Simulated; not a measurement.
# SiC/Be2C/HfN: a contact from a semiconductor to a metal, part 2 of 3

Is SiC/Be2C/HfN a contact for electrons or for holes? The semiconductor is SiC zinc blende(111), undoped, with its far face capped by hydrogen, and the metal is HfN rock salt(111), with Be2C fluorite(111) between them (whole trilayers). After relaxation the nearest pair at the metal is N–Be at 1.65 Å, along the normal. The common net has a side of 3.097 Å, which strains the semiconductor by +0.0 %, the layer between by +1.1 % and the metal by -3.3 %, against typed lattice constants near PBE's. The first steps treat the bulk crystals alone.

PBE DFT, plane waves, PAW files (the session's first sound run).

So far. Step 4 (Relaxation): The largest force component on a free atom ends at 0.029 eV/Å. The work functions of the outer faces are 3.10 and 7.93 eV. Step 5 (The contact's transmission, atomic planes in the …): The semiconductor's channels close between -0.90 and +0.55 eV. In the worse lead the potential repeats within 83 meV, which the program flags as too much for a lead, so the metal lead, which has this step, is on the short side.

## Step 6: T(E) from the semiconductor into the metal, atomic planes in the barrier 9, gap between the electrodes 10.47 Å

System of this step: SiC/Be2C/HfN. The cell holds 37 atoms: 10 C, 7 Si, 6 Be, 7 N, 6 Hf and 1 H. Its edges and angles: a = 3.097 Å, b = 3.097 Å, c = 57.390 Å, α = 90.0°, β = 90.0°, γ = 120.0°. Regions: left electrode, 14 atoms (7 C and 7 Si); barrier, 9 atoms (6 Be and 3 C); right electrode, 13 atoms (7 N and 6 Hf). Vacuum lies along c.

A thicker layer between them.

Contents of input.yaml:

```yaml
crystal:
  lattice:
    - [3.097, 0.0, 0.0]
    - [-1.5485, 2.6820806755, 0.0]
    - [0.0, 0.0, 57.3903557334]
  atoms:
    - { symbol: C, position: [0.66666667, 0.33333333, 0.1411386965] }
    - { symbol: Si, position: [0.0, 0.0, 0.1521529048] }
    - { symbol: C, position: [0.0, 0.0, 0.1851996262] }
    - { symbol: Si, position: [0.33333333, 0.66666667, 0.1962138346] }
    - { symbol: C, position: [0.33333333, 0.66666667, 0.229260556] }
    - { symbol: Si, position: [0.66666667, 0.33333333, 0.2402747643] }
    - { symbol: C, position: [0.66666667, 0.33333333, 0.2733214857] }
    - { symbol: Si, position: [0.0, 0.0, 0.284335694] }
    - { symbol: C, position: [0.0, 0.0, 0.3173824154] }
    - { symbol: Si, position: [0.33333333, 0.66666667, 0.3283966237] }
    - { symbol: C, position: [0.33333333, 0.66666667, 0.3614433451] }
    - { symbol: Si, position: [0.66666667, 0.33333333, 0.3724575535] }
    - { symbol: C, position: [0.66666667, 0.33333333, 0.4056501706] }
    - { symbol: Si, position: [0.0, 0.0, 0.4164994377] }
    - { symbol: Be, position: [0.33333333, 0.66666667, 0.4579184813] }
    - { symbol: C, position: [0.66666667, 0.33333333, 0.4674540134] }
    - { symbol: Be, position: [0.0, 0.0, 0.4781089997] }
    - { symbol: Be, position: [0.66666667, 0.33333333, 0.5014991373] }
    - { symbol: C, position: [0.0, 0.0, 0.510973758] }
    - { symbol: Be, position: [0.33333333, 0.66666667, 0.523252544] }
    - { symbol: Be, position: [0.0, 0.0, 0.5466083345] }
    - { symbol: C, position: [0.33333333, 0.66666667, 0.5546101039] }
    - { symbol: Be, position: [0.66666667, 0.33333333, 0.5701314907] }
    - { symbol: "N", position: [0.66666667, 0.33333333, 0.5988991349] }
    - { symbol: Hf, position: [0.0, 0.0, 0.6177937258] }
    - { symbol: "N", position: [0.33333333, 0.66666667, 0.6414766483] }
    - { symbol: Hf, position: [0.66666667, 0.33333333, 0.6651318121] }
    - { symbol: "N", position: [0.0, 0.0, 0.688786976] }
    - { symbol: Hf, position: [0.33333333, 0.66666667, 0.7124421399] }
    - { symbol: "N", position: [0.66666667, 0.33333333, 0.7360973038] }
    - { symbol: Hf, position: [0.0, 0.0, 0.7597524676] }
    - { symbol: "N", position: [0.33333333, 0.66666667, 0.7834076315] }
    - { symbol: Hf, position: [0.66666667, 0.33333333, 0.8070627954] }
    - { symbol: "N", position: [0.0, 0.0, 0.8307179592] }
    - { symbol: Hf, position: [0.33333333, 0.66666667, 0.8543731231] }
    - { symbol: "N", position: [0.66666667, 0.33333333, 0.878028287] }
    - { symbol: H, position: [0.66666667, 0.33333333, 0.121971713] }
kpoints:
  mp_grid: { grid: [12, 12, 1] }
scf:
  occupations: { method: fermi_dirac, width: 0.1 }
  max_iter: 150
hamiltonian:
  xc: pbe
efield:
  axis: 3
  dipole_correction: true
output:
  transmission:
    kmesh: [18, 18]
    e_range: [-2.5, 2.5]
    de: 0.05
    leads: [[5, 7], [29, 31]]
  dos: { projected: true, e_range: [-6, 5], de: 0.05 }
  write_potential: true
  write_density: true
  volumetric_format: npy
```

Run with:

```
$ dft run input.yaml --threads 4 --pin off --max-ram 10240MiB --backend cpu --events-out ev --progress --plain --runs-dir out
```

Wall time 4.1 min (4 threads of Arm Neoverse V1, shared host); peak memory 3 GiB.

Numbers from this step:

| Property | Result |
| --- | --- |
| free energy | -104568.9408 eV |
| Fermi energy | 9.734 eV |
| potential step in the lower lead | 14 meV |
| potential step in the upper lead | 82.8 meV |

One spin. The transmission, zone mean by energy, zero at the Fermi level:

| energy (eV) | transmission, zone mean |
| --- | --- |
| -2.50 | 0.0172 |
| -2.35 | 0.0683 |
| -2.25 | 0.0813 |
| -2.20 | 0.154 |
| -2.10 | 0.103 |
| -1.95 | 0.150 |
| -1.80 | 0.0331 |
| -1.70 | 0.0147 |
| -1.55 | 0.0304 |
| -1.40 | 0.0342 |
| -1.30 | 0.00168 |
| -1.15 | 9.9e-4 |
| -1.00 | 7.4e-4 |
| -0.90 | 8.5e-5 |
| -0.75 | 0 |
| -0.60 | 0 |
| -0.45 | 0 |
| -0.35 | 0 |
| -0.20 | 0 |
| -0.05 | 0 |
| 0.00 | 0 |
| 0.05 | 0 |
| 0.20 | 0 |
| 0.35 | 0 |
| 0.45 | 0 |
| 0.60 | 4.4e-6 |
| 0.75 | 4.4e-5 |
| 0.90 | 7.8e-5 |
| 1.00 | 1.3e-4 |
| 1.15 | 2.1e-4 |
| 1.30 | 3.1e-4 |
| 1.40 | 3.9e-4 |
| 1.55 | 5.5e-4 |
| 1.70 | 7.8e-4 |
| 1.80 | 9.8e-4 |
| 1.95 | 0.00132 |
| 2.10 | 0.00193 |
| 2.25 | 0.00285 |
| 2.35 | 0.00365 |
| 2.50 | 0.00445 |

One spin. The open channels, zone mean by energy, zero at the Fermi level:

| energy (eV) | lower lead | upper lead |
| --- | --- | --- |
| -2.400 | 1.52 | 0.324 |
| -2.200 | 1.35 | 0.398 |
| -2.000 | 1.17 | 0.417 |
| -1.800 | 0.898 | 0.528 |
| -1.600 | 0.620 | 0.620 |
| -1.400 | 0.435 | 0.657 |
| -1.200 | 0.324 | 0.694 |
| -1.000 | 0.139 | 0.864 |
| -0.800 | 0 | 0.957 |
| -0.600 | 0 | 1.07 |
| -0.400 | 0 | 1.07 |
| -0.200 | 0 | 1.09 |
| 0.000 | 0 | 1.19 |
| 0.200 | 0 | 1.30 |
| 0.400 | 0 | 1.5 |
| 0.600 | 0.00926 | 1.5 |
| 0.800 | 0.0648 | 1.56 |
| 1.000 | 0.120 | 1.59 |
| 1.200 | 0.139 | 1.65 |
| 1.400 | 0.176 | 1.57 |
| 1.600 | 0.306 | 1.70 |
| 1.800 | 0.306 | 1.69 |
| 2.000 | 0.361 | 1.65 |
| 2.200 | 0.472 | 1.75 |
| 2.400 | 0.528 | 1.97 |

Projected DOS an atom over height of the atomic layer and energy from the Fermi level. Layers: H C Si C Si C Si C Si C Si C Si C Si Be C Be Be C Be Be C Be N Hf N Hf N Hf N Hf N Hf N Hf N; projections on atoms miss part of the total, and the computed bands can run out at the top of the range; a column is the mean of 3 neighbouring layers, the last of those left over.

Values in states/eV, 22 rows by 13 columns, each cell a mean:
```
0.27 0.27 0.35 0.30 0.32 0.04 0.03 0.02 0.42 1.02 0.66 0.89 0.15
0.27 0.30 0.32 0.24 0.26 0.03 0.01 0.01 0.46 1.08 0.66 0.95 0.24
0.20 0.24 0.33 0.27 0.25 0.03 0.01 0.01 0.52 0.76 0.50 0.70 0.21
0.17 0.15 0.15 0.15 0.21 0.03 0.01 0.01 0.45 0.87 0.58 0.78 0.26
0.11 0.13 0.17 0.13 0.23 0.04 0.00 0.01 0.45 0.68 0.44 0.51 0.20
0.04 0.08 0.08 0.08 0.18 0.03 0.00 0.01 0.32 0.47 0.31 0.33 0.15
0.02 0.08 0.09 0.08 0.13 0.04 0.01 0.01 0.22 0.49 0.34 0.36 0.15
0.01 0.03 0.05 0.04 0.11 0.06 0.03 0.02 0.18 0.41 0.30 0.27 0.18
0.00 0.01 0.01 0.01 0.09 0.05 0.03 0.05 0.13 0.42 0.27 0.27 0.20
0.00 0.00 0.00 0.01 0.19 0.07 0.05 0.12 0.11 0.39 0.22 0.24 0.42
0.00 0.00 0.00 0.04 0.41 0.14 0.14 0.26 0.10 0.34 0.23 0.47 2.69
0.03 0.02 0.01 0.03 0.11 0.16 0.24 0.44 0.10 0.23 0.18 0.27 1.49
0.14 0.18 0.12 0.17 0.06 0.19 0.22 0.39 0.12 0.21 0.17 0.31 1.25
0.23 0.42 0.30 0.40 0.19 0.42 0.22 0.33 0.22 0.13 0.09 0.19 0.72
0.31 0.63 0.44 0.57 0.32 0.40 0.23 0.29 0.87 0.13 0.08 0.40 1.23
0.34 0.62 0.41 0.64 0.37 0.27 0.25 0.26 0.50 0.08 0.07 0.11 0.15
0.35 0.64 0.47 0.63 0.45 0.27 0.35 0.27 0.59 0.08 0.09 0.05 0.01
0.31 0.63 0.49 0.59 0.49 0.30 0.37 0.21 0.52 0.21 0.29 0.21 0.02
0.31 0.56 0.45 0.55 0.44 0.25 0.29 0.19 0.66 0.38 0.46 0.52 0.04
0.32 0.41 0.33 0.42 0.39 0.22 0.26 0.24 0.85 0.54 0.80 0.96 0.06
0.36 0.32 0.32 0.38 0.37 0.26 0.28 0.26 1.08 1.25 1.44 0.94 0.05
0.41 0.35 0.34 0.40 0.32 0.30 0.29 0.21 0.54 1.03 1.39 0.81 0.06
```
Columns: height of the atomic layer (Å) from 7.94 to 50.4 (not evenly spaced); rows upwards: energy from the Fermi level (eV) from -6 to 5.

The semiconductor's channels close between -0.90 and +0.50 eV. In the worse lead the potential repeats within 83 meV, which the program flags as too much for a lead, so the metal lead, which has this step, is on the short side. At one or more of this run's solves the program warned of density in the dipole ramp over its bound, where dipole, forces and levels can be off.

## Step 7: The contact's transmission, atomic planes in the barrier 12, gap between the electrodes 13.06 Å

System of this step: SiC/Be2C/HfN. The cell holds 40 atoms: 11 C, 7 Si, 8 Be, 7 N, 6 Hf and 1 H. Cell: a = 3.097 Å, b = 3.097 Å, c = 59.979 Å, α = 90.0°, β = 90.0°, γ = 120.0°. Regions: left electrode, 14 atoms (7 C and 7 Si); barrier, 12 atoms (8 Be and 4 C); right electrode, 13 atoms (7 N and 6 Hf). Vacuum lies along c.

Contents of input.yaml:

```yaml
crystal:
  lattice:
    - [3.097, 0.0, 0.0]
    - [-1.5485, 2.6820806755, 0.0]
    - [0.0, 0.0, 59.9791886049]
  atoms:
    - { symbol: C, position: [0.66666667, 0.33333333, 0.1350468419] }
    - { symbol: Si, position: [0.0, 0.0, 0.1455856529] }
    - { symbol: C, position: [0.0, 0.0, 0.1772060056] }
    - { symbol: Si, position: [0.33333333, 0.66666667, 0.1877448166] }
    - { symbol: C, position: [0.33333333, 0.66666667, 0.2193651693] }
    - { symbol: Si, position: [0.66666667, 0.33333333, 0.2299039803] }
    - { symbol: C, position: [0.66666667, 0.33333333, 0.261524333] }
    - { symbol: Si, position: [0.0, 0.0, 0.272063144] }
    - { symbol: C, position: [0.0, 0.0, 0.3036834967] }
    - { symbol: Si, position: [0.33333333, 0.66666667, 0.3142223077] }
    - { symbol: C, position: [0.33333333, 0.66666667, 0.3458426604] }
    - { symbol: Si, position: [0.66666667, 0.33333333, 0.3563814714] }
    - { symbol: C, position: [0.66666667, 0.33333333, 0.3881414226] }
    - { symbol: Si, position: [0.0, 0.0, 0.3985224116] }
    - { symbol: Be, position: [0.33333333, 0.66666667, 0.4381537189] }
    - { symbol: C, position: [0.66666667, 0.33333333, 0.4472776765] }
    - { symbol: Be, position: [0.0, 0.0, 0.4574727703] }
    - { symbol: Be, position: [0.66666667, 0.33333333, 0.4798533385] }
    - { symbol: C, position: [0.0, 0.0, 0.4889190138] }
    - { symbol: Be, position: [0.33333333, 0.66666667, 0.5006678206] }
    - { symbol: Be, position: [0.0, 0.0, 0.5230155241] }
    - { symbol: C, position: [0.33333333, 0.66666667, 0.5320811994] }
    - { symbol: Be, position: [0.66666667, 0.33333333, 0.5438300062] }
    - { symbol: Be, position: [0.33333333, 0.66666667, 0.5661777097] }
    - { symbol: C, position: [0.66666667, 0.33333333, 0.5738341053] }
    - { symbol: Be, position: [0.0, 0.0, 0.5886855551] }
    - { symbol: "N", position: [0.0, 0.0, 0.6162115249] }
    - { symbol: Hf, position: [0.33333333, 0.66666667, 0.634290584] }
    - { symbol: "N", position: [0.66666667, 0.33333333, 0.6569512997] }
    - { symbol: Hf, position: [0.0, 0.0, 0.679585455] }
    - { symbol: "N", position: [0.33333333, 0.66666667, 0.7022196103] }
    - { symbol: Hf, position: [0.66666667, 0.33333333, 0.7248537656] }
    - { symbol: "N", position: [0.0, 0.0, 0.7474879209] }
    - { symbol: Hf, position: [0.33333333, 0.66666667, 0.7701220762] }
    - { symbol: "N", position: [0.66666667, 0.33333333, 0.7927562315] }
    - { symbol: Hf, position: [0.0, 0.0, 0.8153903868] }
    - { symbol: "N", position: [0.33333333, 0.66666667, 0.8380245421] }
    - { symbol: Hf, position: [0.66666667, 0.33333333, 0.8606586974] }
    - { symbol: "N", position: [0.0, 0.0, 0.8832928527] }
    - { symbol: H, position: [0.66666667, 0.33333333, 0.1167071473] }
kpoints:
  mp_grid: { grid: [12, 12, 1] }
scf:
  occupations: { method: fermi_dirac, width: 0.1 }
  max_iter: 150
hamiltonian:
  xc: pbe
efield:
  axis: 3
  dipole_correction: true
output:
  transmission:
    kmesh: [18, 18]
    e_range: [-2.5, 2.5]
    de: 0.05
    leads: [[5, 7], [32, 34]]
  dos: { projected: true, e_range: [-6, 5], de: 0.05 }
  write_potential: true
  write_density: true
  volumetric_format: npy
```

Wall time 4.9 min (4 threads); peak memory 3.2 GiB.

One spin. Transmission, zone mean against energy, zero at the Fermi level:

| energy (eV) | transmission, zone mean |
| --- | --- |
| -2.50 | 0.00655 |
| -2.35 | 0.0352 |
| -2.30 | 0.0723 |
| -2.20 | 0.0393 |
| -2.15 | 0.0182 |
| -2.05 | 0.0478 |
| -2.00 | 0.0162 |
| -1.80 | 0.0350 |
| -1.65 | 0.0813 |
| -1.60 | 0.102 |
| -1.45 | 0.0158 |
| -1.35 | 0.0393 |
| -1.30 | 0.0247 |
| -1.10 | 3.7e-4 |
| -0.95 | 1.0e-4 |
| -0.80 | 0 |
| -0.60 | 0 |
| -0.45 | 0 |
| -0.25 | 0 |
| -0.10 | 0 |
| 0.00 | 0 |
| 0.10 | 0 |
| 0.25 | 0 |
| 0.45 | 0 |
| 0.60 | 2.7e-6 |
| 0.80 | 1.2e-5 |
| 0.95 | 2.2e-5 |
| 1.10 | 4.1e-5 |
| 1.30 | 8.2e-5 |
| 1.45 | 1.4e-4 |
| 1.65 | 2.9e-4 |
| 1.80 | 4.8e-4 |
| 2.00 | 9.7e-4 |
| 2.15 | 0.00176 |
| 2.35 | 0.00394 |
| 2.50 | 0.00629 |

The semiconductor's channels close between -0.95 and +0.50 eV. In the worse lead the potential repeats within 82 meV, which the program flags as too much for a lead, so the metal lead, which has this step, is on the short side. At one or more of this run's solves the program warned of density in the dipole ramp over its bound, where dipole, forces and levels can be off.

## Step 8: Comparing the runs

Times are for 4 threads of Arm Neoverse V1, shared host. Results by setting:

| no. | gap between the electrodes (Å) | potential step in the lower lead (meV) | time | memory (GiB) |
| --- | --- | --- | --- | --- |
| 1 | 7.88 | 14.2 | 4.1 min | 2.8 |
| 2 | 10.47 | 14 | 4.1 min | 3.0 |
| 3 | 13.06 | 14.8 | 4.9 min | 3.2 |

The runs together. Table of transmission, zone mean by energy, zero at the Fermi level:

| energy (eV) | 7.88 | 10.47 | 13.06 |
| --- | --- | --- | --- |
| -2.50 | 0.0671 | 0.0172 | 0.00655 |
| -2.40 | 0.0887 | 0.0498 | 0.0102 |
| -2.35 | 0.0557 | 0.0683 | 0.0352 |
| -2.30 | 0.0650 | 0.0600 | 0.0723 |
| -2.15 | 0.0202 | 0.106 | 0.0182 |
| -2.05 | 0.0391 | 0.109 | 0.0478 |
| -2.00 | 0.0118 | 0.126 | 0.0162 |
| -1.80 | 0.00576 | 0.0331 | 0.0350 |
| -1.65 | 0.00487 | 0.0104 | 0.0813 |
| -1.45 | 0.00458 | 0.00365 | 0.0158 |
| -1.30 | 0.00647 | 0.00168 | 0.0247 |
| -1.10 | 0.00323 | 0.00154 | 3.7e-4 |
| -0.95 | 0.00390 | 5.3e-4 | 1.0e-4 |
| -0.80 | 0 | 0 | 0 |
| -0.60 | 0 | 0 | 0 |
| -0.45 | 0 | 0 | 0 |
| -0.25 | 0 | 0 | 0 |
| -0.10 | 0 | 0 | 0 |
| 0.00 | 0 | 0 | 0 |
| 0.10 | 0 | 0 | 0 |
| 0.25 | 0 | 0 | 0 |
| 0.45 | 0 | 0 | 0 |
| 0.60 | 3.2e-5 | 4.4e-6 | 2.7e-6 |
| 0.80 | 1.6e-4 | 5.6e-5 | 1.2e-5 |
| 0.95 | 2.3e-4 | 9.6e-5 | 2.2e-5 |
| 1.10 | 3.2e-4 | 1.9e-4 | 4.1e-5 |
| 1.30 | 5.2e-4 | 3.1e-4 | 8.2e-5 |
| 1.45 | 7.2e-4 | 4.4e-4 | 1.4e-4 |
| 1.65 | 0.00118 | 7.0e-4 | 2.9e-4 |
| 1.80 | 0.00162 | 9.8e-4 | 4.8e-4 |
| 2.00 | 0.00248 | 0.00152 | 9.7e-4 |
| 2.15 | 0.00443 | 0.00219 | 0.00176 |
| 2.35 | 0.00867 | 0.00365 | 0.00394 |
| 2.50 | 0.0108 | 0.00445 | 0.00629 |

(Part 2 of 3 ends here.)

[Logs are printed without paths, hosts, clocks, repeated set-up lines and the standing remarks that a program may print on its own settings, such as how far it seeks lower states.]

[Hosts, paths, dates, database ids (printed as entryN), source tags and the programs' standing remarks are cut or masked in the printed files.]
